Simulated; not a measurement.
**Simulated STM of Cr(110)-(rectangular two-atom cell)-Sn surface alloy**

What would an STM show on Cr(110)-(rectangular two-atom cell)-Sn surface alloy at several biases?

Program: an electronic-structure code. Level of theory: plane-wave DFT, PBE-D3(BJ), built-in PAW, in the first sound run; inputs show where later runs differ. Results are calculated unless marked as measured.

Most raw output is cut from this account.

## (1) Starting point

The cell holds 8 atoms: 7 Cr and 1 Sn. Cell: a = 4.073 Å, b = 2.880 Å, c = 23.409 Å, α = 90.0°, β = 90.0°, γ = 90.0°. Vacuum lies along c.

## (2) Relaxing the slab

The structure is relaxed first, because levels and dipoles at a surface follow the positions of the outer atoms.

Contents of input.yaml:

```yaml
crystal:
  lattice:
    - [4.0729350596, 0.0, 0.0]
    - [0.0, 2.88, 0.0]
    - [0.0, 0.0, 23.4094025895]
  atoms:
    - { symbol: Cr, position: [0.0, 0.0, 0.3631019616] }
    - { symbol: Cr, position: [0.5, 0.5, 0.3631019616] }
    - { symbol: Cr, position: [0.0, 0.5, 0.4500955327] }
    - { symbol: Cr, position: [0.5, 0.0, 0.4500955327] }
    - { symbol: Cr, position: [0.0, 0.0, 0.5370891039] }
    - { symbol: Cr, position: [0.5, 0.5, 0.5370891039] }
    - { symbol: Cr, position: [0.0, 0.5, 0.6240826751] }
    - { symbol: Sn, position: [0.5, 0.0, 0.6368980384] }
kpoints:
  mp_grid: { grid: [7, 10, 1] }
hamiltonian:
  xc: pbe
  dispersion: d3bj
scf:
  occupations: { method: fermi_dirac, width: 0.1 }
  convergence: { dr2_threshold: 1.0e-08 }
efield:
  axis: 3
  dipole_correction: true
  ramp_position: 0.97
  ramp_width: 0.06
relax:
  f_tol: 0.015
  max_steps: 90
  constraints: [{ sites: [0, 1, 2, 3] }]
output:
  write_potential: true
  write_density: true
  volumetric_format: npy
```

Launch:

```bash
> dft run input.yaml --threads 2 --pin off --max-ram 3072MiB --backend cpu --events-out ev --progress --plain --runs-dir out
```

Elapsed: 34 s, on 2 threads of AMD EPYC 9R45, shared host; peak memory 0.79 GiB; 66 s of CPU time.

This run has no spin polarisation, although Cr can carry a moment.

The steps of the relaxation:

| step | energy less that of the first step (eV) | largest force component (eV/Å) |
| --- | --- | --- |
| 1 | 0.0000 | 1.3663 |
| 2 | -0.2665 | 1.0312 |
| 3 | -0.3759 | 0.1178 |
| 4 | -0.3787 | 0.0711 |
| 5 | -0.3793 | 0.0097 |

The run keeps the 4 symmetry operations that it works with, so distortions that break them were not tested.

The atoms that moved most (Å):

| atom | dx | dy | dz | length |
| --- | --- | --- | --- | --- |
| Cr7 | 0.000 | 0.000 | -0.309 | 0.309 |
| Sn8 | 0.000 | 0.000 | 0.199 | 0.199 |
| Cr6 | 0.000 | 0.000 | -0.075 | 0.075 |
| Cr5 | 0.000 | 0.000 | -0.066 | 0.066 |

The relaxed structure:

```cif
data_structure
_symmetry_space_group_name_H-M 'P 1'
_symmetry_Int_Tables_number 1
_cell_length_a 4.0729
_cell_length_b 2.8800
_cell_length_c 23.4094
_cell_angle_alpha 90.000
_cell_angle_beta 90.000
_cell_angle_gamma 90.000
_cell_volume 274.59
loop_
_atom_site_label
_atom_site_type_symbol
_atom_site_fract_x
_atom_site_fract_y
_atom_site_fract_z
_atom_site_occupancy
Cr1 Cr 0.00000 0.00000 0.36310 1
Cr2 Cr 0.50000 0.50000 0.36310 1
Cr3 Cr 0.00000 0.50000 0.45010 1
Cr4 Cr 0.50000 0.00000 0.45010 1
Cr5 Cr 0.00000 0.00000 0.53429 1
Cr6 Cr 0.50000 0.50000 0.53388 1
Cr7 Cr 0.00000 0.50000 0.61087 1
Sn8 Sn 0.50000 0.00000 0.64539 1
```

This step gave:

```yaml
energy_at_zero_smearing: -29667.0992 eV
work_function_upper_face: 4.056 eV
work_function_lower_face: 4.904 eV
dipole_along_the_normal: 0.05492 e·Å
step_between_the_vacuum_levels: -0.8472 eV
```

The relaxation took 5 steps and lowered the energy by 0.38 eV; the largest force on the free atoms ends at 0.0097 eV/Å.

The work function of the upper face is 4.06 eV.

## (3) Images and spectra

This step: plane-wave DFT, PBE-D3(BJ), built-in PAW; Tersoff-Hamann images.

In the Tersoff-Hamann model the current follows the density of the states between the Fermi level and the bias, at the tip's place. That density is a faint tail, so the mesh is dense, empty bands are added and converged tightly, and narrow windows give the spectrum.

Contents of input.yaml:

```yaml
crystal:
  lattice:
    - [4.0729350596, 0.0, 0.0]
    - [0.0, 2.88, 0.0]
    - [0.0, 0.0, 23.4094025895]
  atoms:
    - { symbol: Cr, position: [0.0, 0.0, 0.3631019616] }
    - { symbol: Cr, position: [0.5, 0.5, 0.3631019616] }
    - { symbol: Cr, position: [0.0, 0.5, 0.4500955327] }
    - { symbol: Cr, position: [0.5, 0.0, 0.4500955327] }
    - { symbol: Cr, position: [0.0, 0.0, 0.5342873079] }
    - { symbol: Cr, position: [0.5, 0.5, 0.5338846343] }
    - { symbol: Cr, position: [0.0, 0.5, 0.6108657492] }
    - { symbol: Sn, position: [0.5, 0.0, 0.6453897638] }
kpoints:
  mp_grid: { grid: [16, 20, 1] }
hamiltonian:
  xc: pbe
  dispersion: d3bj
scf:
  occupations: { method: fermi_dirac, width: 0.05 }
  convergence: { dr2_threshold: 1.0e-09 }
  n_extra_bands: 18
efield:
  axis: 3
  dipole_correction: true
  ramp_position: 0.97
  ramp_width: 0.06
output:
  band_densities:
    - { e_range: [-0.1, 0] }
    - { e_range: [-0.5, 0] }
    - { e_range: [-1.0, 0] }
    - { e_range: [0, 0.1] }
    - { e_range: [0, 0.5] }
    - { e_range: [0, 1.0] }
    - { e_range: [-2.0, -1.8] }
    - { e_range: [-1.8, -1.6] }
    - { e_range: [-1.6, -1.4] }
    - { e_range: [-1.4, -1.2] }
    - { e_range: [-1.2, -1.0] }
    - { e_range: [-1.0, -0.8] }
    - { e_range: [-0.8, -0.6] }
    - { e_range: [-0.6, -0.4] }
    - { e_range: [-0.4, -0.2] }
    - { e_range: [-0.2, 0.0] }
    - { e_range: [0.0, 0.2] }
    - { e_range: [0.2, 0.4] }
    - { e_range: [0.4, 0.6] }
    - { e_range: [0.6, 0.8] }
    - { e_range: [0.8, 1.0] }
    - { e_range: [1.0, 1.2] }
    - { e_range: [1.2, 1.4] }
    - { e_range: [1.4, 1.6] }
    - { e_range: [1.6, 1.8] }
    - { e_range: [1.8, 2.0] }
  band_residual_tolerance: 0.0001
  dos: { projected: true, e_range: [-5, 4] }
  write_potential: true
  write_density: true
  volumetric_format: npy
```

Wall time 74 s (2 threads); peak memory 2.1 GiB; 2.5 min of CPU time.

This step gave:

```
energy at zero smearing        : -29667.1010 eV
work function, upper face      : 4.062 eV
work function, lower face      : 4.919 eV
dipole along the normal        : 0.05557 e·Å
decay constant at -0.1 V       : 1.188 Å⁻¹
decay constant at -0.5 V       : 1.176 Å⁻¹
decay constant at -1 V         : 1.196 Å⁻¹
decay constant at +0.1 V       : 1.177 Å⁻¹
decay constant at +0.5 V       : 1.167 Å⁻¹
decay constant at +1 V         : 1.150 Å⁻¹
step between the vacuum levels : -0.8573 eV
```

Tip height over the top atom over a1 and a2. Constant current at the density 1.391e-04 e/Å^3, sample bias +0.5 V.

Ten even steps from '0' (2.82 Å) to '9' (3.09 Å):
```
000122345678999999987654322100
001123456778999999987765432110
111223456778999999987765432211
222234456788999999988765443222
223344566788999999988766544332
333445567788999999988776554433
444455667789999999998776655444
444556677889999999998877665544
455556677889999999998877665555
555556677889999999998877665555
455556677889999999998877665555
444556677889999999998877665544
444455667789999999998776655444
333445567788999999988776554433
223344566788999999988766544332
222234456788999999988765443222
111223456778999999987765432211
001123456778999999987765432110
000122345678999999987654322100
000112345678999999987654321100
```
Columns: a1 from 0 to 0.967; rows upwards: a2 from 0 to 0.95.

Tip height over the top atom over a1 and a2. Constant current at the density 2.892e-04 e/Å^3, sample bias +1 V.

Ten even steps from '_' (2.77 Å) to '@' (3.17 Å):
```
______..::--==++**##%%%%@@@@@@@@@@@@@@%%%%##**++==--::..____
______..::--==++**##%%%%@@@@@@@@@@@@@@%%%%##**++==--::..____
____....::--==++**####%%%%@@@@@@@@@@%%%%####**++==--::....__
__......::--==++****##%%%%%%@@@@@@%%%%%%##****++==--::......
......::::--==++++**####%%%%%%%%%%%%%%####**++++==--::::....
......::::--==++++****####%%%%%%%%%%####****++++==--::::....
..::::::----====++****########%%########****++====----::::::
::::::::----====++++****##############****++++====----::::::
::::::::----====++++****##############****++++====----::::::
::::::::----====++++******##########******++++====----::::::
::::::::----====++++****##############****++++====----::::::
::::::::----====++++****##############****++++====----::::::
..::::::----====++****########%%########****++====----::::::
......::::--==++++****####%%%%%%%%%%####****++++==--::::....
......::::--==++++**####%%%%%%%%%%%%%%####**++++==--::::....
__......::--==++****##%%%%%%@@@@@@%%%%%%##****++==--::......
____....::--==++**####%%%%@@@@@@@@@@%%%%####**++==--::....__
______..::--==++**##%%%%@@@@@@@@@@@@@@%%%%##**++==--::..____
______..::--==++**##%%%%@@@@@@@@@@@@@@%%%%##**++==--::..____
______..::--==++**##%%%%@@@@@@@@@@@@@@%%%%##**++==--::..____
```
Columns: a1 from 0 to 0.967; rows upwards: a2 from 0 to 0.95.

Tip height over the top atom over a1 and a2. Constant current at the density 9.327e-06 e/Å^3, sample bias +1 V.

Ten even steps from '_' (4.38 Å) to '@' (4.59 Å):
```
______..::--==++**##%%%%@@@@@@@@@@@@@@%%%%##**++==--::..____
______..::--==++**####%%@@@@@@@@@@@@@@%%####**++==--::..____
______..::--==++**####%%@@@@@@@@@@@@@@%%####**++==--::..____
______..::--==++**####%%%%@@@@@@@@@@%%%%####**++==--::..____
____....::--==++****##%%%%@@@@@@@@@@%%%%##****++==--::....__
____....::--==++++**##%%%%@@@@@@@@@@%%%%##**++++==--::....__
__......::--==++++**##%%%%%%@@@@@@%%%%%%##**++++==--::......
........::--==++++**####%%%%%%@@%%%%%%####**++++==--::......
......::::--==++++**####%%%%%%%%%%%%%%####**++++==--::::....
......::::--==++++**####%%%%%%%%%%%%%%####**++++==--::::....
......::::--==++++**####%%%%%%%%%%%%%%####**++++==--::::....
........::--==++++**####%%%%%%@@%%%%%%####**++++==--::......
__......::--==++++**##%%%%%%@@@@@@%%%%%%##**++++==--::......
____....::--==++++**##%%%%@@@@@@@@@@%%%%##**++++==--::....__
____....::--==++****##%%%%@@@@@@@@@@%%%%##****++==--::....__
______..::--==++**####%%%%@@@@@@@@@@%%%%####**++==--::..____
______..::--==++**####%%@@@@@@@@@@@@@@%%####**++==--::..____
______..::--==++**####%%@@@@@@@@@@@@@@%%####**++==--::..____
______..::--==++**##%%%%@@@@@@@@@@@@@@%%%%##**++==--::..____
______..::--==++**##%%%%@@@@@@@@@@@@@@%%%%##**++==--::..____
```
Columns: a1 from 0 to 0.967; rows upwards: a2 from 0 to 0.95.

Tip height over the top atom over a1 and a2. Constant current at the density 1.031e-06 e/Å^3, sample bias -0.1 V.

Ten even steps from '_' (4.444 Å) to '@' (4.535 Å):
```
________..::--==++****##%%%%%%%%%%%%%%##****++==--::..______
______..::::--==++**####%%%%%%%%%%%%%%####**++==--::::..____
__......::--====++**####%%%%@@@@@@%%%%####**++====--::......
....::::----==++****##%%%%@@@@@@@@@@%%%%##****++==----::::..
::::::----==++++**####%%%%@@@@@@@@@@%%%%####**++++==----::::
--------====++****##%%%%@@@@@@@@@@@@@@%%%%##****++====------
----======++****####%%%%@@@@@@@@@@@@@@%%%%####****++======--
========++++****##%%%%@@@@@@@@@@@@@@@@@@%%%%##****++++======
======++++****####%%%%@@@@@@@@@@@@@@@@@@%%%%####****++++====
======++++****####%%%%@@@@@@@@@@@@@@@@@@%%%%####****++++====
======++++****####%%%%@@@@@@@@@@@@@@@@@@%%%%####****++++====
========++++****##%%%%@@@@@@@@@@@@@@@@@@%%%%##****++++======
----======++****####%%%%@@@@@@@@@@@@@@%%%%####****++======--
--------====++****##%%%%@@@@@@@@@@@@@@%%%%##****++====------
::::::----==++++**####%%%%@@@@@@@@@@%%%%####**++++==----::::
....::::----==++****##%%%%@@@@@@@@@@%%%%##****++==----::::..
__......::--====++**####%%%%@@@@@@%%%%####**++====--::......
______..::::--==++**####%%%%%%%%%%%%%%####**++==--::::..____
________..::--==++****##%%%%%%%%%%%%%%##****++==--::..______
________..::--==++****##%%%%%%%%%%%%%%##****++==--::..______
```
Columns: a1 from 0 to 0.967; rows upwards: a2 from 0 to 0.95.

Density over a1 and a2. Constant height 4.5 Å over the top atom, sample bias -1 V.

Ten even steps from '_' (5.77 × 1e-6 e/Å³) to '@' (6.60 × 1e-6 e/Å³):
```
______....::--==++**##%%@@@@@@@@@@@@@@%%##**++==--::....____
______....::--==++**##%%%%@@@@@@@@@@%%%%##**++==--::....____
______....::--==++++**##%%%%%%%%%%%%%%##**++++==--::....____
______....::----==++****##############****++==----::....____
______....::::--====++********##********++====--::::....____
______....::::----====++++++++**++++++++====----::::....____
____........::::----========++++++========----::::........__
____........::::::------==============------::::::........__
____........::::::--------------------------::::::........__
__..........::::::::----------------------::::::::..........
____........::::::--------------------------::::::........__
____........::::::------==============------::::::........__
____........::::----========++++++========----::::........__
______....::::----====++++++++**++++++++====----::::....____
______....::::--====++********##********++====--::::....____
______....::----==++****##############****++==----::....____
______....::--==++++**##%%%%%%%%%%%%%%##**++++==--::....____
______....::--==++**##%%%%@@@@@@@@@@%%%%##**++==--::....____
______....::--==++**##%%@@@@@@@@@@@@@@%%##**++==--::....____
______....::--==++**##%%@@@@@@@@@@@@@@%%##**++==--::....____
```
Columns: a1 from 0 to 0.967; rows upwards: a2 from 0 to 0.95.

Table of local density of states 4 A over the top atom by energy, zero at the Fermi level; values in e/(Å³ eV):

| energy (eV) | mean over the cell | over Sn (atom 8) | over Cr (atom 7) |
| --- | --- | --- | --- |
| -1.90 | 2.0e-5 | 2.5e-5 | 1.6e-5 |
| -1.70 | 1.3e-5 | 1.6e-5 | 9.8e-6 |
| -1.50 | 1.7e-5 | 1.7e-5 | 1.8e-5 |
| -1.30 | 1.4e-5 | 1.6e-5 | 1.2e-5 |
| -1.10 | 1.3e-5 | 1.6e-5 | 1.0e-5 |
| -0.90 | 1.5e-5 | 1.7e-5 | 1.4e-5 |
| -0.70 | 1.4e-5 | 1.6e-5 | 1.3e-5 |
| -0.50 | 1.5e-5 | 1.9e-5 | 1.4e-5 |
| -0.30 | 2.2e-5 | 2.6e-5 | 2.0e-5 |
| -0.10 | 3.5e-5 | 3.9e-5 | 3.4e-5 |
| -0.05 | 3.4e-5 | 3.8e-5 | 3.3e-5 |
| 0.05 | 1.8e-5 | 2.0e-5 | 1.7e-5 |
| 0.10 | 2.5e-5 | 3.0e-5 | 2.2e-5 |
| 0.30 | 2.9e-5 | 3.2e-5 | 2.7e-5 |
| 0.50 | 3.5e-5 | 3.9e-5 | 3.4e-5 |
| 0.70 | 2.2e-5 | 3.1e-5 | 1.6e-5 |
| 0.90 | 3.7e-5 | 6.3e-5 | 1.7e-5 |
| 1.10 | 8.6e-5 | 1.5e-4 | 2.6e-5 |
| 1.30 | 1.1e-4 | 2.0e-4 | 3.1e-5 |
| 1.50 | 1.0e-4 | 1.7e-4 | 4.6e-5 |
| 1.70 | 1.9e-4 | 2.8e-4 | 1.1e-4 |
| 1.90 | 1.0e-4 | 1.5e-4 | 6.3e-5 |

States from 0 to 0.5 eV. Table of planar mean of the window's density by height over the top atom:

| height over the top atom (Å) | planar mean of the window's density (e/Å³) |
| --- | --- |
| 1.50 | 0.00332 |
| 1.75 | 0.00207 |
| 2.00 | 0.00124 |
| 2.25 | 7.3e-4 |
| 2.50 | 4.2e-4 |
| 2.75 | 2.4e-4 |
| 3.00 | 1.4e-4 |
| 3.25 | 7.9e-5 |
| 3.50 | 4.4e-5 |
| 3.75 | 2.5e-5 |
| 4.00 | 1.4e-5 |
| 4.25 | 7.7e-6 |
| 4.50 | 4.3e-6 |
| 4.75 | 2.4e-6 |
| 5.00 | 1.3e-6 |
| 5.25 | 7.3e-7 |
| 5.50 | 4.0e-7 |
| 5.75 | 2.3e-7 |
| 6.00 | 1.3e-7 |
| 6.25 | 7.1e-8 |
| 6.50 | 4.0e-8 |
| 6.75 | 2.3e-8 |

Projected DOS per atom over height of the atomic layer and energy from the Fermi level. Layers: Cr2 Cr2 Cr2 Cr Sn from below.

Values in states/eV, 22 rows by 5 columns, each cell a mean:
```
0.73 0.83 0.98 0.87 0.65
1.45 1.64 1.70 1.49 0.53
1.79 1.91 2.16 1.30 0.47
3.13 3.22 3.00 1.65 0.53
2.54 2.85 2.06 1.76 0.42
1.81 1.39 1.11 1.65 0.32
1.85 0.98 1.02 1.72 0.33
1.32 0.82 1.26 2.36 0.33
1.64 0.76 0.85 1.52 0.33
1.79 0.84 0.89 1.13 0.42
2.51 1.20 1.22 1.55 0.39
2.12 1.31 1.64 1.99 0.56
1.67 1.69 2.03 1.85 0.71
1.77 2.55 2.11 1.60 0.73
0.88 1.14 1.31 1.21 0.56
0.80 0.97 0.91 0.84 0.53
1.12 1.53 1.04 0.83 0.66
0.51 1.41 1.15 0.62 0.52
0.60 1.51 1.30 0.67 0.71
0.29 0.47 0.52 0.25 0.42
0.19 0.29 0.30 0.21 0.39
0.19 0.21 0.27 0.17 0.31
```
Columns: height of the atomic layer (Å) from 8.5 to 15.1 (not evenly spaced); rows upwards: energy from the Fermi level (eV) from -4.97 to 2.52.

[end of part 1 of 2]

[Logs are printed without paths, hosts, clocks, repeated set-up lines and the standing remarks that a program may print on its own settings, such as how far it seeks lower states.]

[Hosts, paths, dates, database ids (printed as entryN), source tags and the programs' standing remarks are cut or masked in the printed files.]
